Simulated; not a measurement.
**Phonon-limited resistivity of AgWAu in the AlB2 type**

How good a conductor is AgWAu in the AlB2 type when only phonons scatter, and how much computing does the answer need?

Calculated with an electronic-structure code; DFT PBEsol, scalar-relativistic, plane waves, PAW; PAW set soft_1.

This is a report of a sequence of runs, with most program output left out.

The structure was built from a prototype and need not be the compound's stable phase.

### 1. Starting point

The structure is hexagonal, space group P-6m2 (No. 187). The conventional cell has a = 3.799 Å, b = 3.799 Å, c = 3.989 Å, α = 90.00°, β = 90.00°, γ = 120.00°. Nearest to W lie 6 Au at 2.96 Å and 6 Ag at 2.96 Å. Nearest to Ag lie 3 Au at 2.19 Å and 6 W at 2.96 Å. Au has 3 Ag at 2.19 Å and 6 W at 2.96 Å nearest. Farther neighbours are not listed.

### 2. Rough relaxation

The start is far from rest, so a relaxation with loose thresholds does the first part.

Contents of input.yaml:

```yaml
crystal:
  lattice:
    - [3.7991, 0.0, 0.0]
    - [-1.89955, 3.29012, 0.0]
    - [0.0, 0.0, 3.98905]
  atoms:
    - { symbol: W, position: [0.0, 0.0, 0.0] }
    - { symbol: Ag, position: [0.33333333, 0.66666667, 0.5] }
    - { symbol: Au, position: [0.66666667, 0.33333333, 0.5] }
kpoints:
  mp_grid: { grid: [6, 6, 6] }
hamiltonian:
  xc: pbesol
  pseudopotentials: { kind: paw, paw: { folder: soft_1 }, xc_functional: pbe }
scf:
  occupations: { method: gaussian, width: 0.1 }
output:
  forces: true
  stress: true
  eigenvalues: true
relax:
  adjacent_minimum: "off"
  f_tol: 0.05
  max_steps: 80
  cell: { stress_tol: 0.5 }
```

Command:

```bash
dft run input.yaml --threads 4 --pin off --max-ram 12288MiB --backend cpu --events-out ev --progress --plain --runs-dir out
```

Wall time 12 s (4 threads of AMD EPYC 9R14 (Zen 4), shared host); peak memory 0.47 GiB; 40 s of CPU time.

Relaxation path:

| step | energy less that of the first step (eV) | largest force component (eV/Å) | pressure (GPa) | volume (Å³) |
| --- | --- | --- | --- | --- |
| 1 | 0.0000 | 0.0000 | 50.17 | 49.86 |
| 2 | -1.9829 | 0.0000 | 17.24 | 54.01 |
| 3 | -3.1031 | 0.0000 | 6.61 | 54.34 |
| 4 | -3.9574 | 0.0000 | 1.54 | 53.60 |
| 5 | -4.7289 | 0.0000 | -0.55 | 52.25 |
| 6 | -5.4373 | 0.0000 | -0.44 | 50.53 |
| 7 | -5.9902 | 0.0000 | 2.18 | 48.69 |
| 8 | -6.3610 | 0.0000 | 5.34 | 47.13 |
| 9 | -6.4294 | 0.0000 | 8.06 | 46.47 |
| 10 | -6.4588 | 0.0000 | -9.08 | 49.72 |
| 11 | -6.5190 | 0.0000 | 0.58 | 47.68 |
| 12 | -6.5205 | 0.0000 | 0.02 | 47.79 |
| 13* | -6.6030 | 0.0000 | 2.84 | 47.79 |
| 14 | -6.6136 | 0.0000 | 0.60 | 48.33 |
| 15 | -6.6139 | 0.0000 | 0.03 | 48.47 |
| 16* | -6.6142 | 0.0000 | 0.02 | 48.47 |

Relaxation steps marked * repeat the geometry before them on a plane-wave basis chosen anew for their cell, so energy and pressure can jump there.

The run keeps the 12 symmetry operations that it works with, so distortions that break them were not tested.

| cell as run | before | after | change |
| --- | --- | --- | --- |
| a (Å) | 3.799 | 4.604 | +21.2 % |
| b (Å) | 3.799 | 4.604 | +21.2 % |
| c (Å) | 3.989 | 2.641 | -33.8 % |
| volume (Å³/atom) | 16.62 | 16.16 | -2.8 % |

The relaxed structure:

```cif
data_structure
_symmetry_space_group_name_H-M 'P 1'
_symmetry_Int_Tables_number 1
_cell_length_a 4.6035
_cell_length_b 4.6035
_cell_length_c 2.6409
_cell_angle_alpha 90.000
_cell_angle_beta 90.000
_cell_angle_gamma 120.000
_cell_volume 48.47
loop_
_atom_site_label
_atom_site_type_symbol
_atom_site_fract_x
_atom_site_fract_y
_atom_site_fract_z
_atom_site_occupancy
W1 W 0.00000 0.00000 0.00000 1
Ag2 Ag 0.33333 0.66667 0.50000 1
Au3 Au 0.66667 0.33333 0.50000 1
```

This step gave:

| Property | Result |
| --- | --- |
| pressure | 0.02368 GPa |
| volume per atom | 16.16 Å³/atom |
| metallic on mesh | yes |
| gap on the k-mesh | 0 eV |

The largest force is now zero by symmetry and the largest stress component 0.033 GPa.

### 3. Relaxing cell and atoms

The structure is brought to rest under this functional.

input.yaml, the sections that differ from step 2:

```yaml
crystal:
  lattice:
    - [4.6035243765, 0.0, 0.0]
    - [-2.3017621883, 3.986769057, 0.0]
    - [0.0, 0.0, 2.6408835261]
  atoms:
    - { symbol: W, position: [0.0, 0.0, 0.0] }
    - { symbol: Ag, position: [0.3333333333, 0.6666666667, 0.5] }
    - { symbol: Au, position: [0.6666666667, 0.3333333333, 0.5] }
kpoints:
  mp_grid: { grid: [9, 9, 12] }
relax:
  adjacent_minimum: "off"
  f_tol: 0.005
  max_steps: 80
  cell: { stress_tol: 0.05 }
# hamiltonian, scf, output: as in step 2
```

The job ended after 10 s (4 threads; peak memory 0.56 GiB; 38 s of CPU time).

Step by step:

| step | energy less that of the first step (eV) | largest force component (eV/Å) | pressure (GPa) | volume (Å³) |
| --- | --- | --- | --- | --- |
| 1 | 0.0000 | 0.0000 | 0.56 | 48.47 |
| 2 | -0.0017 | 0.0000 | -0.64 | 48.62 |
| 3 | -0.0045 | 0.0000 | 0.07 | 48.50 |
| 4 | -0.0045 | 0.0000 | -0.11 | 48.54 |
| 5 | -0.0045 | 0.0000 | 0.00 | 48.52 |
| 6 | -0.0045 | 0.0000 | 0.00 | 48.52 |

The log counts 1 steps on a newly chosen plane-wave basis, not all of them marked here; energy and pressure can jump at such steps.

| conventional cell, symmetrised | before | after | change |
| --- | --- | --- | --- |
| a (Å) | 4.604 | 4.589 | -0.3 % |
| b (Å) | 4.604 | 4.589 | -0.3 % |
| c (Å) | 2.641 | 2.660 | +0.7 % |
| volume (Å³/atom) | 16.16 | 16.17 | +0.1 % |

The relaxed structure:

```xyz
3
Lattice="4.5888 0.0000 0.0000 -2.2944 3.9740 0.0000 0.0000 0.0000 2.6605" Properties=species:S:1:pos:R:3 pbc="T T T"
W     0.0000    0.0000    0.0000
Ag    0.0000    2.6494    1.3302
Au    2.2944    1.3247    1.3302
```

This step gave:

```
pressure        : -7.91e-4 GPa
volume per atom : 16.17 Å³/atom
```

The largest force is now zero by symmetry and the largest stress component 0.0022 GPa.

### 4. Relaxing tightly for phonons

No force is left; the cell is relaxed once more with another smearing and tight thresholds.

input.yaml, the sections that differ from step 3:

```yaml
crystal:
  lattice:
    - [4.5888329863, 0.0, 0.0]
    - [-2.2944164932, 3.9740459399, 0.0]
    - [0.0, 0.0, 2.660467425]
  atoms:
    - { symbol: W, position: [0.0, 0.0, 0.0] }
    - { symbol: Ag, position: [0.3333333333, 0.6666666667, 0.5] }
    - { symbol: Au, position: [0.6666666667, 0.3333333333, 0.5] }
kpoints:
  mp_grid: { grid: [6, 6, 12] }
scf:
  occupations: { method: methfessel_paxton, width: 0.2 }
relax:
  adjacent_minimum: "off"
  f_tol: 0.001
  max_steps: 60
  cell: { stress_tol: 0.01 }
# hamiltonian, output: as in step 3
```

Elapsed: 6.6 s, on 4 threads; peak memory 0.52 GiB; 24 s of CPU time.

Little changed from the start: no atom moved by 0.005 Å and no cell edge by 0.1 %.

This step gave:

- pressure: -1.78e-5 GPa
- volume per atom: 16.18 Å³/atom

The largest force is now zero by symmetry and the largest stress component 4.5e-5 GPa, small enough for phonons.

### 5. Lattice stability: q 2×2×2, k 4×4×6

Couplings are defined for a stable lattice alone, so phonons come first.

Contents of input.yaml:

```yaml
crystal:
  lattice:
    - [4.590286979, 0.0, 0.0]
    - [-2.2951434895, 3.9753051344, 0.0]
    - [0.0, 0.0, 2.6597163386]
  atoms:
    - { symbol: W, position: [0.0, 0.0, 0.0] }
    - { symbol: Ag, position: [0.3333333333, 0.6666666667, 0.5] }
    - { symbol: Au, position: [0.6666666667, 0.3333333333, 0.5] }
kpoints:
  mp_grid: { grid: [4, 4, 6] }
hamiltonian:
  xc: pbesol
  pseudopotentials: { kind: paw, paw: { folder: soft_1 }, xc_functional: pbe }
scf:
  occupations: { method: methfessel_paxton, width: 0.2 }
output:
  eigenvalues: true
phonons:
  method: dfpt
  qmesh: [2, 2, 2]
  temperatures: { t_max: 1000, t_step: 50 }
  qpath:
    path:
      - [[0.0, 0.0, 0.0], [0.5, 0.0, 0.0], [0.33333333, 0.33333333, 0.0], [0.0, 0.0, 0.0], [0.0, 0.0, 0.5], [0.5, 0.0, 0.5], [0.33333333, 0.33333333, 0.5], [0.0, 0.0, 0.5]]
      - [[0.5, 0.0, 0.5], [0.5, 0.0, 0.0]]
      - [[0.33333333, 0.33333333, 0.5], [0.33333333, 0.33333333, 0.0]]
    npoints: 10
```

Run time: 23 s. Hardware: 4 threads; peak memory 0.63 GiB; 84 s of CPU time.

This step gave:

```
share of imaginary modes in the plain interpolation between solved wavevectors : 0.0448
highest frequency, solved or plainly interpolated                              : 227.2 cm⁻¹
```

Solved on the 2×2×2 mesh alone; all other wavevectors are interpolated. The phonon branches at the labelled points (cm⁻¹):

| point | branch 1 | branch 2 | branch 3 | branch 4 | branch 5 | branch 6 | branch 7 | branch 8 | branch 9 |
| --- | --- | --- | --- | --- | --- | --- | --- | --- | --- |
| Γ | 0 | 0 | 0 | 44 | 92 | 108 | 108 | 196 | 196 |
| halfway | 30 | 42 | 46 | 80 | 83 | 99 | 102 | 191 | 200 |
| M | 33 | 55 | 69 | 72 | 85 | 92 | 125 | 180 | 204 |
| halfway | 36 | 54 | 67 | 69 | 85 | 89 | 131 | 181 | 203 |
| K | 40 | 54 | 65 | 68 | 85 | 87 | 138 | 181 | 202 |
| halfway | 33 | 42 | 51 | 81 | 89 | 98 | 100 | 190 | 201 |
| Γ | 0 | 0 | 0 | 44 | 92 | 108 | 108 | 196 | 196 |
| halfway | 53 | 56 | 56 | 135 | 135 | 139 | 167 | 192 | 192 |
| A | 35 | 64 | 64 | 164 | 164 | 187 | 187 | 192 | 227 |
| halfway | -43 | 54 | 82 | 155 | 159 | 177 | 187 | 195 | 226 |
| L | -64 | 41 | 104 | 145 | 154 | 160 | 187 | 198 | 224 |
| halfway | -65 | 48 | 105 | 146 | 151 | 158 | 185 | 198 | 224 |
| H | -67 | 53 | 107 | 147 | 148 | 156 | 183 | 198 | 224 |
| halfway | -50 | 54 | 85 | 153 | 157 | 175 | 186 | 196 | 225 |
| A | 35 | 64 | 64 | 164 | 164 | 187 | 187 | 192 | 227 |
| jump to L | -64 | 41 | 104 | 145 | 154 | 160 | 187 | 198 | 224 |
| halfway | 9 | 58 | 104 | 124 | 127 | 143 | 164 | 171 | 197 |
| M | 33 | 55 | 69 | 72 | 85 | 92 | 125 | 180 | 204 |
| jump to H | -67 | 53 | 107 | 147 | 148 | 156 | 183 | 198 | 224 |
| halfway | -13 | 61 | 106 | 116 | 136 | 143 | 164 | 172 | 192 |
| K | 40 | 54 | 65 | 68 | 85 | 87 | 138 | 181 | 202 |

Lowest modes at the softest wavevector of the mesh. The modes at q = (0.500, 0.000, 0.500) (shares of kinetic energy by element, %) (negative means imaginary):

| mode | frequency (cm⁻¹) | W % | Ag % | Au % |
| --- | --- | --- | --- | --- |
| 1 | -64.0 | 97 | 1 | 2 |
| 2 | 40.7 | 0 | 32 | 68 |
| 3 | 104.0 | 1 | 5 | 94 |
| 4 | 145.4 | 99 | 1 | 0 |
| 5 | 153.5 | 100 | 0 | 0 |
| 6 | 159.5 | 2 | 94 | 4 |

Displacements in mode 1 (-64.0 cm⁻¹), the largest set to 1, in the home cell:
```
W1  0.00 0.00 1.00
Ag2 0.13 0.07 0.00
Au3 0.11 0.07 0.00
```

Displacements in mode 6 (159.5 cm⁻¹), the largest set to 1, in the home cell:
```
W1   0.00  0.00  0.12
Ag2 -1.00 -0.58  0.00
Au3 -0.15 -0.09  0.00
```

Among the solved wavevectors the lowest mode, translations apart, is -64 cm⁻¹, imaginary.

### 6. Phonons: q 3×3×3, k 6×6×9

An imaginary mode on so few k-points may come from the sampling, so the phonons are repeated with another q and k mesh.

Edit input.yaml of step 5 so:

```diff
@@ -10,3 +10,3 @@
 kpoints:
-  mp_grid: { grid: [4, 4, 6] }
+  mp_grid: { grid: [6, 6, 9] }
 hamiltonian:
@@ -20,3 +20,3 @@
   method: dfpt
-  qmesh: [2, 2, 2]
+  qmesh: [3, 3, 3]
   temperatures: { t_max: 1000, t_step: 50 }
```

The job ended after 1.9 min (4 threads; peak memory 1.1 GiB).

This step gave:

```
zero point energy                                                              : 0.07057 eV/cell
share of imaginary modes in the plain interpolation between solved wavevectors : 0
highest frequency, solved or plainly interpolated                              : 225.8 cm⁻¹
Debye temperature (second moment)                                              : 253 K
```

Solved on the 3×3×3 mesh alone; all other wavevectors are interpolated. The phonon branches at the labelled points (cm⁻¹):

| point | branch 1 | branch 2 | branch 3 | branch 4 | branch 5 | branch 6 | branch 7 | branch 8 | branch 9 |
| --- | --- | --- | --- | --- | --- | --- | --- | --- | --- |
| Γ | 0 | 0 | 0 | 26 | 93 | 114 | 114 | 198 | 198 |
| halfway | 27 | 37 | 44 | 84 | 87 | 106 | 110 | 192 | 202 |
| M | 34 | 58 | 72 | 75 | 91 | 91 | 124 | 181 | 204 |
| halfway | 40 | 58 | 62 | 74 | 84 | 86 | 131 | 182 | 203 |
| K | 45 | 56 | 58 | 73 | 77 | 79 | 138 | 182 | 202 |
| halfway | 31 | 40 | 45 | 85 | 95 | 105 | 106 | 191 | 202 |
| Γ | 0 | 0 | 0 | 26 | 93 | 114 | 114 | 198 | 198 |
| halfway | 46 | 46 | 116 | 116 | 123 | 134 | 165 | 193 | 193 |
| A | 69 | 69 | 117 | 117 | 159 | 187 | 189 | 189 | 226 |
| halfway | 57 | 83 | 109 | 115 | 155 | 182 | 190 | 191 | 224 |
| L | 46 | 108 | 109 | 119 | 140 | 174 | 192 | 194 | 222 |
| halfway | 55 | 112 | 113 | 121 | 139 | 168 | 193 | 194 | 222 |
| H | 62 | 118 | 120 | 120 | 138 | 162 | 194 | 195 | 222 |
| halfway | 57 | 86 | 109 | 115 | 154 | 178 | 191 | 192 | 223 |
| A | 69 | 69 | 117 | 117 | 159 | 187 | 189 | 189 | 226 |
| jump to L | 46 | 108 | 109 | 119 | 140 | 174 | 192 | 194 | 222 |
| halfway | 60 | 98 | 106 | 111 | 121 | 140 | 163 | 176 | 198 |
| M | 34 | 58 | 72 | 75 | 91 | 91 | 124 | 181 | 204 |
| jump to H | 62 | 118 | 120 | 120 | 138 | 162 | 194 | 195 | 222 |
| halfway | 59 | 98 | 98 | 112 | 130 | 141 | 162 | 174 | 197 |
| K | 45 | 56 | 58 | 73 | 77 | 79 | 138 | 182 | 202 |

Among the solved wavevectors the lowest mode, translations apart, is 26.4 cm⁻¹, so these are real on this k mesh. This mesh lacks the wavevector at which the coarser one was unstable.

### 7. Electron–phonon run: q 3×3×3, k 6×6×9, scattering 8×8×12

Phonons, couplings and the Boltzmann equation in one run.

Edit input.yaml of step 6 so:

```diff
@@ -28 +28,5 @@
     npoints: 10
+  electrical_resistivity:
+    mesh: [8, 8, 12]
+    temperatures: [20.0, 50.0, 77.0, 100.0, 150.0, 200.0, 300.0, 400.0, 600.0, 800.0]
+  superconductivity: { mesh: [8, 8, 12] }
```

Run time: 3.7 min. Hardware: 4 threads; peak memory 2.3 GiB; 14 min of CPU time.

Numbers from this step:

| Property | Result |
| --- | --- |
| resistivity at 300 K | 37.33 μΩ cm, mean of the axes |
| coupling constant λ | 0.5209 |
| density of states at the Fermi level | 1.365 states/eV a spin and cell |
| log mean phonon energy ħω_log | 11.21 meV |
| transport coupling constant λ_tr | 0.471, 0.471, 1.154 (xx, yy, zz) |
| Drude plasma energy | 3.7, 3.7, 5.927 eV (xx, yy, zz) |
| resistivity times mean free path | 12.13, 12.13, 9.192 × 10⁻¹⁶ Ω m² (xx, yy, zz) |
| second-moment phonon energy ħω₂ | 13.06 meV |

Resistivity, by row:

| T (K) | ρ_xx (μΩ cm) | ρ_yy | ρ_zz | ρ by Ziman's lowest order, mean | ρ by relaxation times, mean | within 2 % of the coarser mesh |
| --- | --- | --- | --- | --- | --- | --- |
| 20 | 0.1761 | 0.1761 | 0.1357 | 0.3159 | 0.1731 | no |
| 50 | 3.138 | 3.138 | 3.04 | 3.909 | 2.955 | no |
| 77 | 7.187 | 7.187 | 6.598 | 8.103 | 6.698 | no |
| 100 | 10.7 | 10.7 | 9.564 | 11.66 | 9.923 | no |
| 150 | 18.06 | 18.06 | 15.8 | 19.18 | 16.69 | no |
| 200 | 25.16 | 25.16 | 21.89 | 26.51 | 23.25 | no |
| 300 | 39 | 39 | 34 | 40.92 | 36.12 | no |
| 400 | 52.58 | 52.58 | 46.06 | 55.14 | 48.82 | no |
| 600 | 78.75 | 78.74 | 69.6 | 82.79 | 73.4 | no |
| 800 | 103.2 | 103.2 | 91.33 | 108.9 | 96.29 | no |

The run reports squared frequencies that differ by up to 67 % between the solve mesh and the fine mesh. Some states were left unconverged by the eigensolver. By its own test the run is not converged in the mesh. λ = 0.521 and 37.3 μΩ cm at 300 K. The run's own test puts 35 % between its two finest meshes on the component of the resistivity at 300 K that moves most, so it is not converged. A coarser mesh gave an imaginary mode at a wavevector that this mesh lacks.

### 8. Resistivity: scattering mesh 12×12×20

The next rung changes the scattering mesh, which samples the Fermi surface.

Edit input.yaml of step 7 so:

```diff
@@ -29,4 +29,4 @@
   electrical_resistivity:
-    mesh: [8, 8, 12]
+    mesh: [12, 12, 20]
     temperatures: [20.0, 50.0, 77.0, 100.0, 150.0, 200.0, 300.0, 400.0, 600.0, 800.0]
-  superconductivity: { mesh: [8, 8, 12] }
+  superconductivity: { mesh: [12, 12, 20] }
```

The job ended after 9.6 min (4 threads; peak memory 7 GiB).

This step gave:

* resistivity at 300 K: 35.13 μΩ cm, mean of the axes
* coupling constant λ: 0.5661
* density of states at the Fermi level: 1.546 states/eV a spin and cell
* log mean phonon energy ħω_log: 11.26 meV
* transport coupling constant λ_tr: 0.5538, 0.5538, 0.7106 (xx, yy, zz)
* Drude plasma energy: 4.194, 4.194, 4.772 eV (xx, yy, zz)
* resistivity times mean free path: 9.982, 9.982, 11.04 × 10⁻¹⁶ Ω m² (xx, yy, zz)
* second-moment phonon energy ħω₂: 13.17 meV

Phonon-limited, linearised Boltzmann equation on a 12x12x20 mesh. Table of resistivity by temperature; values in μΩ cm:

| temperature (K) | along x | along z |
| --- | --- | --- |
| 20 | 0.165 | 0.142 |
| 50 | 2.88 | 2.86 |
| 77 | 6.59 | 6.66 |
| 100 | 9.80 | 9.86 |
| 150 | 16.5 | 16.4 |
| 200 | 23.0 | 22.7 |
| 300 | 35.4 | 34.5 |
| 400 | 47.6 | 45.7 |
| 600 | 71.8 | 66.2 |
| 800 | 95.4 | 84.0 |

The run reports squared frequencies that differ by up to 69 % between the solve mesh and the fine mesh. Some states were left unconverged by the eigensolver. By its own test the run is not converged in the mesh. λ = 0.566 and 35.1 μΩ cm at 300 K, against 0.521 and 37.3 in the run with q 3×3×3, k 6×6×9, scattering 8×8×12 (+8.7 % and -5.9 %). N(E_F) moves by +13.3 % and the coupling-weighted phonon energy by +0.8 %; λ goes as N/ω², which would give +11.4 % if the matrix elements stayed. The run's own test puts 29 % between its two finest meshes on the component of the resistivity at 300 K that moves most, more than that change. A coarser mesh gave an imaginary mode at a wavevector that this mesh lacks.

(Continued in part 2 of 2.)

[Logs are printed without paths, hosts, clocks, repeated set-up lines and the standing remarks that a program may print on its own settings, such as how far it seeks lower states.]

[Hosts, paths, dates, database ids (printed as entryN), source tags and the programs' standing remarks are cut or masked in the printed files.]
